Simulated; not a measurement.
# Electroresistance of Ru/BeO/Pt, part 2 of 6

Wanted: the change of resistance of Ru/BeO/Pt with the barrier's polarity. The lower electrode is Ru hcp(0001), the upper one Pt fcc(111); the barrier is BeO wurtzite(0001) (whole bilayers). In the first transport cell, after relaxation, the nearest pair of electrode and barrier is Ru–O at 2.14 Å, along the normal, at the lower face and Pt–Be at 2.40 Å, along the normal, at the upper one. All share a net of side 2.71 Å, which strains the lower electrode by -0.4 %, the upper one by -3.5 % and the barrier by +0.0 %, against typed lattice constants near PBE's. The first steps treat the bulk electrodes alone.

PBE DFT, plane waves, PAW files (the session's first sound run).

So far: The structure; The strained electrode, 2 atoms, electrode Ru hcp(0001).

## 3. The strained electrode, 3 atoms, electrode Pt fcc(111)

System of this step: Pt. It takes space group R-3m (No. 166, trigonal). The conventional cell has a = 2.710 Å, b = 2.710 Å, c = 7.043 Å, α = 90.00°, β = 90.00°, γ = 120.00°. Nearest to Pt lie 12 Pt at 2.71 to 2.82 Å.

The electrode is held to the junction's net and relaxed along the normal; its spacing is used for the ideal lead layers.

The input, input.yaml:

```yaml
crystal:
  lattice:
    - [2.71, 0.0, 0.0]
    - [-1.355, 2.3469288443, 0.0]
    - [0.0, 0.0, 7.0429288582]
  atoms:
    - { symbol: Pt, position: [0.0, 0.0, 0.0] }
    - { symbol: Pt, position: [0.3333333333, 0.6666666667, 0.3333333333] }
    - { symbol: Pt, position: [0.6666666667, 0.3333333333, 0.6666666667] }
kpoints:
  mp_grid: { grid: [18, 18, 4] }
scf:
  occupations: { method: fermi_dirac, width: 0.1 }
  max_iter: 150
hamiltonian:
  xc: pbe
relax:
  f_tol: 0.01
  max_steps: 40
  cell: { fix: [a, b, angles] }
```

The run is started by

```bash
$ dft run input.yaml --threads 4 --pin off --max-ram 12288MiB --backend cpu --events-out ev --progress --plain --runs-dir out
```

Numbers of over 12 decimals in the logs are rounded to 6 here.

Output:

```text
[...]
Crystal: 3 atoms, lattice volume = 44.794 Å³
Basis set: ecut = 420 eV, 881 PW (Γ), exchange–correlation on 40×40×96 points (8 copies of the dense FFT grid, shifted against one another)
Bands: 33, of which v1, the nominal top of the filled ones, is band 27 counted from 1 (26 counted from 0)
Symmetry: 36 space group operations
[...]
k-points: 138 of 1296
[...]
SCF iter   1: F=—  HF=-37568.981381 eV  |F-HF|=—  |Δ(HF+E_count)|=         —  Δρ=3.88e-3  dr2=1.82e-3  ethr=1.77e-3  ⟨swp⟩=5.2  Hψ=16186  notcnv=0
[...]
SCF iter   6: F=-37568.984953 eV  HF=-37568.984953 eV  |F-HF|=2.62e-10  |Δ(HF+E_count)|=   2.36e-9  Δρ=2.74e-6  dr2=2.22e-9  ethr=7.13e-11  ⟨swp⟩=1.9  Hψ=14291  notcnv=0
SCF 1 converged in 6 iterations: F = -37568.984953 eV  dr2 = 2.22e-9
[...]
relax step   1: F+E_penalty+E_count = -37568.98495291 eV  Δ(F+E_penalty+E_count) = +0.000e0 eV  max|allowed force component| = 7.026e-28 eV/Å  Δτ_max = 0.0000 Å  P = +14.535 GPa  Ω = 44.794 Å³  fix = [a, b, alpha, beta, gamma]  reactions: a +18.357, b +18.357 GPa  (6 SCF iters, dr2 threshold 1.00e-7 eV, accepted)
Crystal: 3 atoms, lattice volume = 46.424 Å³
Basis set: ecut = 420 eV, 907 PW (Γ), exchange–correlation on 40×40×96 points (8 copies of the dense FFT grid, shifted against one another)
[...]
SCF iter   6: F=-37568.990721 eV  HF=-37568.990721 eV  |F-HF|=6.62e-10  |Δ(HF+E_count)|=   1.12e-8  Δρ=4.96e-6  dr2=7.77e-9  ethr=3.26e-10  ⟨swp⟩=2.0  Hψ=15069  notcnv=0
SCF 2 converged in 6 iterations: F = -37568.990721 eV  dr2 = 7.77e-9
relax step   2: F+E_penalty+E_count = -37568.99072074 eV  Δ(F+E_penalty+E_count) = -5.768e-3 eV  max|allowed force component| = 2.015e-26 eV/Å  Δτ_max = 0.0000 Å  P = +5.725 GPa  Ω = 46.424 Å³  energy of the carried Pulay correction = -7.281e-4 eV  fix = [a, b, alpha, beta, gamma]  reactions: a +11.035, b +11.035 GPa  (6 SCF iters, dr2 threshold 3.00e-7 eV, accepted)
Crystal: 3 atoms, lattice volume = 45.747 Å³
Basis set: ecut = 420 eV, 883 PW (Γ), exchange–correlation on 40×40×96 points (8 copies of the dense FFT grid, shifted against one another)
[...]
SCF iter   6: F=-37569.002703 eV  HF=-37569.002703 eV  |F-HF|=2.91e-11  |Δ(HF+E_count)|=   1.46e-9  Δρ=1.78e-6  dr2=9.44e-10  ethr=4.31e-11  ⟨swp⟩=1.7  Hψ=12204  notcnv=0
SCF 3 converged in 6 iterations: F = -37569.002703 eV  dr2 = 9.44e-10
relax step   3: F+E_penalty+E_count = -37569.00270343 eV  Δ(F+E_penalty+E_count) = -1.198e-2 eV  max|allowed force component| = 2.963e-26 eV/Å  Δτ_max = 0.0000 Å  P = +9.050 GPa  Ω = 45.747 Å³  energy of the carried Pulay correction = -4.296e-4 eV  fix = [a, b, alpha, beta, gamma]  reactions: a +13.836, b +13.836 GPa  (6 SCF iters, dr2 threshold 3.00e-7 eV, accepted)
[...]
relax step   4: F+E_penalty+E_count = -37569.00285858 eV  Δ(F+E_penalty+E_count) = -1.552e-4 eV  max|allowed force component| = 3.366e-28 eV/Å  Δτ_max = 0.0000 Å  P = +9.476 GPa  Ω = 45.667 Å³  energy of the carried Pulay correction = -3.938e-4 eV  fix = [a, b, alpha, beta, gamma]  reactions: a +14.190, b +14.190 GPa  (6 SCF iters, dr2 threshold 3.00e-7 eV, accepted)
[...]
SCF iter   8: F=-37569.003215 eV  HF=-37569.003215 eV  |F-HF|=7.28e-12  |Δ(HF+E_count)|=  7.28e-12  Δρ=3.96e-10  dr2=4.70e-17  ethr=1.00e-12  ⟨swp⟩=1.6  Hψ=10278  notcnv=0
SCF 5 converged in 8 iterations: F = -37569.003215 eV  dr2 = 4.70e-17
relax step   5: F+E_penalty+E_count = -37569.00321538 eV  Δ(F+E_penalty+E_count) = -3.568e-4 eV  max|allowed force component| = 1.367e-29 eV/Å  Δτ_max = 0.0000 Å  P = +9.469 GPa  Ω = 45.667 Å³  fix = [a, b, alpha, beta, gamma]  reactions: a +14.185, b +14.185 GPa  stress off target by 3.65e-2 GPa on what of the cell is left free  SCF on the basis re-selected at this cell (its energy is not comparable with the rows above)  (8 SCF iters)
[...]
SCF converged after 8 iterations
Free energy (F): -37569.003215 eV
[...]
Internal energy: -37568.855731 eV  (E = F + TS)
E sigma→0 (E₀):  -37568.929473 eV
Entropy (-TS):   -0.147484 eV (-49.161 meV/atom)
Fermi energy:    23.103980 eV
[...]
--- Stress (GPa, compression-positive) ---
       14.184972       0.000000      -0.000000
        0.000000      14.184972       0.000000
       -0.000000       0.000000       0.036541
  P = ⅓ Tr σ = 9.4688 GPa (94.688 kbar)
--- Relaxed structure (4 steps of the walk, 4 accepted, 1 SCFs on fresh bases) ---
[...]
cell:  # Å, volume = 45.6666 Å³
    - [2.710000, 0, 0]
    - [-1.355000, 2.346929, 0]
    - [0, 0, 7.180079]
  atoms:
    - { symbol: Pt, position: [0, 0, 0] }
    - { symbol: Pt, position: [0.333333, 0.666667, 0.333333] }
    - { symbol: Pt, position: [0.666667, 0.333333, 0.666667] }
```

The job ended after 8.2 s (4 threads of Arm Neoverse V2, shared host; peak memory 0.44 GiB).

The steps of the relaxation:

```
step  energy less that of the first step (eV)  largest force component (eV/Å)  pressure (GPa)  volume (Å³)
   1                                   0.0000                          0.0000           14.53        44.79
   2                                  -0.0058                          0.0000            5.73        46.42
   3                                  -0.0177                          0.0000            9.05        45.75
   4                                  -0.0179                          0.0000            9.48        45.67
  5*                                  -0.0183                          0.0000            9.47        45.67
```

Relaxation steps marked * repeat the geometry before them on a plane-wave basis chosen anew for their cell, so energy and pressure can jump there.

The run keeps the 36 symmetry operations that it works with, so distortions that break them were not tested.

| conventional cell, symmetrised | before | after | change |
| --- | --- | --- | --- |
| a (Å) | 2.710 | 2.710 | +0.0 % |
| b (Å) | 2.710 | 2.710 | +0.0 % |
| c (Å) | 7.043 | 7.180 | +1.9 % |
| volume (Å³/atom) | 14.93 | 15.22 | +1.9 % |

The relaxed structure:

```
Pt
1.0
     2.71000    0.00000    0.00000
    -1.35500    2.34693    0.00000
     0.00000    0.00000    7.18008
Pt
3
Direct
  0.00000 0.00000 0.00000
  0.33333 0.66667 0.33333
  0.66667 0.33333 0.66667
```

This step gave:

- free energy: -37569.0032 eV
- Fermi energy: 23.10 eV
- pressure: 9.469 GPa

The cell grew by 1.9 % in volume.

## 4. Relaxing the interfaces, polarity O face on the lower electrode

System of this step: Ru/BeO/Pt. The cell holds 16 atoms: 4 Ru, 4 O, 4 Be and 4 Pt. Cell: a = 2.710 Å, b = 2.710 Å, c = 41.176 Å, α = 90.0°, β = 90.0°, γ = 120.0°. Vacuum lies along c.

The starting distances are typed guesses, too rough for a quantity that is exponential in distance. A short slab in vacuum serves: only the barrier and the layers next to it are taken over, and later cells can add or drop layers in the barrier's middle. The dipole correction removes the field that unlike faces would set up across the vacuum.

The input, input.yaml:

```yaml
crystal:
  lattice:
    - [2.71, 0.0, 0.0]
    - [-1.355, 2.3469288443, 0.0]
    - [0.0, 0.0, 41.17568952]
  atoms:
    - { symbol: Ru, position: [0.0, 0.0, 0.1942893997] }
    - { symbol: Ru, position: [0.33333333, 0.66666667, 0.2465173101] }
    - { symbol: Ru, position: [0.0, 0.0, 0.2987452204] }
    - { symbol: Ru, position: [0.33333333, 0.66666667, 0.3509731308] }
    - { symbol: O, position: [0.33333333, 0.66666667, 0.4036741304] }
    - { symbol: Be, position: [0.66666667, 0.33333333, 0.4168178083] }
    - { symbol: O, position: [0.66666667, 0.33333333, 0.4571037154] }
    - { symbol: Be, position: [0.33333333, 0.66666667, 0.4702473932] }
    - { symbol: O, position: [0.33333333, 0.66666667, 0.5105333003] }
    - { symbol: Be, position: [0.66666667, 0.33333333, 0.5236769782] }
    - { symbol: O, position: [0.66666667, 0.33333333, 0.5639628852] }
    - { symbol: Be, position: [0.33333333, 0.66666667, 0.5771065631] }
    - { symbol: Pt, position: [0.33333333, 0.66666667, 0.6346647978] }
    - { symbol: Pt, position: [0.66666667, 0.33333333, 0.6916800653] }
    - { symbol: Pt, position: [0.0, 0.0, 0.7486953328] }
    - { symbol: Pt, position: [0.33333333, 0.66666667, 0.8057106003] }
kpoints:
  mp_grid: { grid: [12, 12, 1] }
scf:
  occupations: { method: fermi_dirac, width: 0.1 }
  max_iter: 150
hamiltonian:
  xc: pbe
efield:
  axis: 3
  dipole_correction: true
relax:
  f_tol: 0.04
  max_steps: 90
output:
  forces: true
```

Output:

```text
[...]
Crystal: 16 atoms, lattice volume = 261.885 Å³
Basis set: ecut = 420 eV, 5183 PW (Γ), exchange–correlation on 40×40×576 points (8 copies of the dense FFT grid, shifted against one another)
Bands: 101, of which v1, the nominal top of the filled ones, is band 84 counted from 1 (83 counted from 0)
Symmetry: 6 space group operations
[...]
k-points: 19 of 144 (time reversal used)
[...]
SCF iter   1: F=—  HF=-76257.125882 eV  |F-HF|=—  |Δ(HF+E_count)|=         —  Δρ=3.27e-2  dr2=2.40e2  ethr=1.77e-3  p=-0.041 e·Å  D=-2.83e-2 V/Å  ΔV_dip=1.17 eV  dr2_dipole=2.83e2  V_vac-E_F(+/−)=5.58/4.42 eV  ⟨swp⟩=7.7  Hψ=8589  notcnv=0  defer=26
efield: sawtooth ramp at fractional position 0.9500 (placed from the atoms, in the widest stretch of the axis that holds none; the zero of the levels goes with the place), width 0.1000; the density the first Hamiltonian is built on has a dipole p = -0.041 e·Å; the dipole correction subtracts the counter field D = -2.83e-2 V/Å, which shifts the + side's vacuum level by +1.17 eV against the − side's; the planar-averaged density in the ramp window peaks in size at 9.1e-5 e/Å³
[...]
SCF iter   2: F=—  HF=-76256.613456 eV  |F-HF|=—  |Δ(HF+E_count)|=   5.12e-1  Δρ=1.07e-2  dr2=9.80e-1  ethr=1.77e-3  p=-0.031 e·Å  D=-2.14e-2 V/Å  ΔV_dip=0.88 eV  dr2_dipole=7.17e-1  V_vac-E_F(+/−)=5.64/4.76 eV  ⟨swp⟩=2.5  Hψ=2411  notcnv=0  defer=65
[...]
SCF iter   8: F=-76256.585555 eV  HF=-76256.585557 eV  |F-HF|=2.17e-6  |Δ(HF+E_count)|=   1.34e-5  Δρ=3.52e-5  dr2=1.07e-5  ethr=2.38e-8  p=-0.025 e·Å  D=-1.73e-2 V/Å  ΔV_dip=0.71 eV  dr2_dipole=8.05e-9  V_vac-E_F(+/−)=5.72/5.01 eV  ⟨swp⟩=3.3  Hψ=7289  notcnv=0
SCF 1 converged in 8 iterations: F = -76256.585555 eV  dr2 = 1.07e-5
[...]
relax step   1: F+E_penalty+E_count = -76256.58555479 eV  Δ(F+E_penalty+E_count) = +0.000e0 eV  max|allowed force component| = 7.650e-1 eV/Å  Δτ_max = 0.0000 Å  (8 SCF iters, dr2 threshold 4.00e-5 eV, accepted)
[...]
SCF iter   1: F=—  HF=-76256.836536 eV  |F-HF|=—  |Δ(HF+E_count)|=         —  Δρ=1.98e-2  dr2=7.93e0  ethr=3.10e-3  p=-0.025 e·Å  D=-1.72e-2 V/Å  ΔV_dip=0.71 eV  dr2_dipole=8.79e0  V_vac-E_F(+/−)=5.75/5.04 eV  ⟨swp⟩=5.6  Hψ=5784  notcnv=0  defer=28
efield: sawtooth ramp at fractional position 0.9500 (handed on by an earlier solve), width 0.1000; the density the first Hamiltonian is built on has a dipole p = -0.025 e·Å; the dipole correction subtracts the counter field D = -1.72e-2 V/Å, which shifts the + side's vacuum level by +0.71 eV against the − side's; the planar-averaged density in the ramp window peaks in size at 1.1e-5 e/Å³
[...]
SCF iter   2: F=—  HF=-76256.743720 eV  |F-HF|=—  |Δ(HF+E_count)|=   9.28e-2  Δρ=7.14e-3  dr2=4.28e-1  ethr=3.10e-3  p=-0.023 e·Å  D=-1.61e-2 V/Å  ΔV_dip=0.66 eV  dr2_dipole=3.21e-1  V_vac-E_F(+/−)=5.63/4.96 eV  ⟨swp⟩=2.0  Hψ=2425  notcnv=0  defer=65
[...]
SCF iter   8: F=-76256.687922 eV  HF=-76256.687951 eV  |F-HF|=2.87e-5  |Δ(HF+E_count)|=   3.62e-6  Δρ=4.93e-5  dr2=2.95e-5  ethr=2.18e-8  p=-0.030 e·Å  D=-2.04e-2 V/Å  ΔV_dip=0.84 eV  dr2_dipole=1.64e-6  V_vac-E_F(+/−)=5.79/4.95 eV  ⟨swp⟩=3.5  Hψ=7157  notcnv=0
SCF 2 converged in 8 iterations: F = -76256.687922 eV  dr2 = 2.95e-5
relax step   2: F+E_penalty+E_count = -76256.68792182 eV  Δ(F+E_penalty+E_count) = -1.024e-1 eV  max|allowed force component| = 5.723e-1 eV/Å  Δτ_max = 0.1941 Å  (8 SCF iters, dr2 threshold 3.66e-5 eV, accepted)
SCF iter   1: F=—  HF=-76256.720310 eV  |F-HF|=—  |Δ(HF+E_count)|=         —  Δρ=4.95e-3  dr2=5.02e-1  ethr=2.26e-3  p=-0.030 e·Å  D=-2.04e-2 V/Å  ΔV_dip=0.84 eV  dr2_dipole=6.56e-1  V_vac-E_F(+/−)=5.77/4.93 eV  ⟨swp⟩=3.4  Hψ=3079  notcnv=0  defer=61
[...]
SCF iter   7: F=-76256.712733 eV  HF=-76256.712744 eV  |F-HF|=1.14e-5  |Δ(HF+E_count)|=   2.76e-6  Δρ=2.92e-5  dr2=1.21e-5  ethr=1.22e-8  p=-0.028 e·Å  D=-1.94e-2 V/Å  ΔV_dip=0.80 eV  dr2_dipole=1.92e-7  V_vac-E_F(+/−)=5.76/4.96 eV  ⟨swp⟩=4.1  Hψ=6048  notcnv=0
SCF 3 converged in 7 iterations: F = -76256.712733 eV  dr2 = 1.21e-5
relax step   3: F+E_penalty+E_count = -76256.71273304 eV  Δ(F+E_penalty+E_count) = -2.481e-2 eV  max|allowed force component| = 1.896e-1 eV/Å  Δτ_max = 0.0477 Å  (7 SCF iters, dr2 threshold 2.05e-5 eV, accepted)
[...]
relax step   4: F+E_penalty+E_count = -76256.71574754 eV  Δ(F+E_penalty+E_count) = -3.014e-3 eV  max|allowed force component| = 1.117e-1 eV/Å  Δτ_max = 0.0093 Å  (6 SCF iters, dr2 threshold 3.95e-6 eV, accepted)
[...]
relax step   5: F+E_penalty+E_count = -76256.71603655 eV  Δ(F+E_penalty+E_count) = -2.890e-4 eV  max|allowed force component| = 7.961e-2 eV/Å  Δτ_max = 0.0086 Å  (7 SCF iters, accepted)
[...]
relax step   6: F+E_penalty+E_count = -76256.71638993 eV  Δ(F+E_penalty+E_count) = -3.534e-4 eV  max|allowed force component| = 1.614e-2 eV/Å  Δτ_max = 0.0071 Å  (5 SCF iters, dr2 threshold 2.20e-6 eV, accepted)
[...]
SCF iter   4: F=-76256.716391 eV  HF=-76256.716391 eV  |F-HF|=1.90e-8  |Δ(HF+E_count)|=   2.77e-8  Δρ=1.71e-6  dr2=2.76e-8  ethr=5.95e-11  p=-0.028 e·Å  D=-1.94e-2 V/Å  ΔV_dip=0.80 eV  dr2_dipole=7.09e-11  V_vac-E_F(+/−)=5.76/4.96 eV  ⟨swp⟩=5.0  Hψ=6907  notcnv=0
SCF 7 converged in 4 iterations: F = -76256.716391 eV  dr2 = 2.76e-8
relax step   7: F+E_penalty+E_count = -76256.71639121 eV  Δ(F+E_penalty+E_count) = -1.277e-6 eV  max|allowed force component| = 1.574e-2 eV/Å  Δτ_max = 0.0000 Å  (4 SCF iters, accepted)
SCF converged after 4 iterations
Free energy (F): -76256.716391 eV
[...]
Internal energy: -76256.385913 eV  (E = F + TS)
E sigma→0 (E₀):  -76256.551152 eV
Entropy (-TS):   -0.330478 eV (-20.655 meV/atom)
Fermi energy:    10.207273 eV
Dipole field:    D = -0.019439 V/Å  (p = -0.028133 e·Å, saw-weighted, corrected)
Work function:   Φ+ = 5.7625 eV   Φ− = 4.9620 eV
Levels:          The Fermi level and band energies are counted from a zero that moves with the ramp; work functions are not
[...]
--- Forces (eV/Å), atoms counted from 1 ---
  atom   1  Ru     0.00000000    -0.00000000    -0.00098283
  atom   2  Ru     0.00000000    -0.00000000     0.00229562
  atom   3  Ru     0.00000000     0.00000000    -0.00514517
  atom   4  Ru    -0.00000000    -0.00000000    -0.00206909
  atom   5  O      0.00000000     0.00000000     0.00920436
  atom   6  Be     0.00000000     0.00000000     0.01574440
  atom   7  O     -0.00000000    -0.00000000    -0.01549106
  atom   8  Be     0.00000000    -0.00000000     0.00439564
  atom   9  O      0.00000000     0.00000000    -0.00250450
  atom  10  Be     0.00000000     0.00000000    -0.00763975
  atom  11  O     -0.00000000    -0.00000000     0.01280492
  atom  12  Be     0.00000000    -0.00000000    -0.01230106
  atom  13  Pt    -0.00000000     0.00000000     0.00034427
  atom  14  Pt     0.00000000     0.00000000    -0.00018407
  atom  15  Pt     0.00000000    -0.00000000     0.00226090
  atom  16  Pt     0.00000000    -0.00000000    -0.00072030
  max |Σ_I F_I| component: 1.23e-5 eV/Å
--- Relaxed structure (7 steps of the walk, 7 accepted, 0 SCFs on fresh bases) ---
  F+E_penalty+E_count = -76256.71639121 eV   max|allowed force component| = 1.574e-2 eV/Å
  atoms:
    - { symbol: Ru, position: [1.1564823207644573e-17, -4.85722573273506e-17, 0.197397] }
    - { symbol: Ru, position: [0.333333, 0.666667, 0.248072] }
    - { symbol: Ru, position: [1.1564823207644573e-17, -4.85722573273506e-17, 0.300621] }
    - { symbol: Ru, position: [0.333333, 0.666667, 0.350682] }
    - { symbol: O, position: [0.333333, 0.666667, 0.402577] }
    - { symbol: Be, position: [0.666667, 0.333333, 0.414497] }
    - { symbol: O, position: [0.666667, 0.333333, 0.455492] }
    - { symbol: Be, position: [0.333333, 0.666667, 0.468259] }
    - { symbol: O, position: [0.333333, 0.666667, 0.509006] }
    - { symbol: Be, position: [0.666667, 0.333333, 0.521774] }
    - { symbol: O, position: [0.666667, 0.333333, 0.562607] }
    - { symbol: Be, position: [0.333333, 0.666667, 0.575371] }
    - { symbol: Pt, position: [0.333333, 0.666667, 0.633650] }
    - { symbol: Pt, position: [0.666667, 0.333333, 0.693375] }
    - { symbol: Pt, position: [1.1564823207644573e-17, -4.85722573273506e-17, 0.751429] }
    - { symbol: Pt, position: [0.333333, 0.666667, 0.809588] }
```

It took 59 s on 4 threads; peak memory 1.1 GiB; 3.9 min of CPU time.

This run has no spin polarisation, although Ru can carry a moment.

Relaxation path:

```
step  energy less that of the first step (eV)  largest force component (eV/Å)
   1                                   0.0000                          0.7650
   2                                  -0.1024                          0.5723
   3                                  -0.1272                          0.1896
   4                                  -0.1302                          0.1117
   5                                  -0.1305                          0.0796
   6                                  -0.1308                          0.0161
   7                                  -0.1308                          0.0157
```

The run keeps the 6 symmetry operations that it works with, so distortions that break them were not tested.

The atoms that moved most (Å):

```
atom     dx     dy      dz  length
Pt16  0.000  0.000   0.160   0.160
 Ru1  0.000  0.000   0.128   0.128
Pt15  0.000  0.000   0.113   0.113
 Be6  0.000  0.000  -0.096   0.096
 Be8  0.000  0.000  -0.082   0.082
Be10  0.000  0.000  -0.078   0.078
 Ru3  0.000  0.000   0.077   0.077
Be12  0.000  0.000  -0.071   0.071
```

This step gave:

* free energy: -76256.7164 eV
* Fermi energy: 10.21 eV
* work function, upper face: 5.762 eV
* work function, lower face: 4.962 eV
* dipole moment: -0.02813 e·Å
* dipole field: -0.01944 V/Å

The largest force component on a free atom ends at 0.016 eV/Å. The work functions of the outer faces are 4.96 and 5.76 eV.

[end of part 2 of 6]

[Logs are printed without paths, hosts, clocks, repeated set-up lines and the standing remarks that a program may print on its own settings, such as how far it seeks lower states.]

[Hosts, paths, dates, database ids (printed as entryN), source tags and the programs' standing remarks are cut or masked in the printed files.]
